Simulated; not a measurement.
Entries from a set of simulations; values are calculated unless marked as measured.

**Bi2Te2Se quintuple layer bilayer (AB) in a perpendicular field**

The cell holds 10 atoms: 4 Te, 4 Bi and 2 Se. Cell: a = 4.281 Å, b = 4.281 Å, c = 35.213 Å, α = 90.0°, β = 90.0°, γ = 120.0°. Regions: layer 1: Bi2Te2Se quintuple layer, 5 atoms (2 Te, 2 Bi and 1 Se); layer 2: Bi2Te2Se quintuple layer, 5 atoms (2 Te, 2 Bi and 1 Se). Vacuum lies along c.

```
method                                        : plane-wave DFT, PBE-D4, built-in PAW (and 3 further levels or steps)
program                                       : unnamed code
settings of one run                           : cutoff 420 eV, 12×12×1 k-mesh, smearing width 0.05 eV, 2 layers, stack Bi2Te2Se quintuple layer bilayer (AB), PAW set soft 2
cost                                          : 12 runs, 30 min in all on 4 threads of Intel Xeon Platinum 8488C (Sapphire Rapids), shared host (the runs of this entry)
notes                                         : The program’s warnings: xc potential rough in thin density. Semilocal functionals give gaps that are too small, and excitons are not included. The field series itself is without spin-orbit coupling.
gap without field                             : 0.518 eV
ionisation energy, upper face                 : 5.09 eV
electron affinity, upper face                 : 4.57 eV
equivalent conductor thickness, atoms held    : 19.2 Å
equivalent conductor thickness, atoms relaxed : 19.4 Å
```

The induced dipole equals that of a perfect conductor 19.19 Å thick, while the outer atoms lie 17.21 Å apart; an out-of-plane ε follows only once a thickness t is chosen, by 1 − 1/ε = 19.19 Å / t. The gap goes from 0.52 eV to 0.51 eV at 0.5 V/Å.

[Logs are printed without paths, hosts, clocks, repeated set-up lines and the standing remarks that a program may print on its own settings, such as how far it seeks lower states.]

[Hosts, paths, dates, database ids (printed as entryN), source tags and the programs' standing remarks are cut or masked in the printed files.]

[Maps of the electrostatic potential energy from the program leave out the sawtooth potential of an applied field or a dipole correction, so their vacuum need not be flat; planar profiles and work functions include it.]
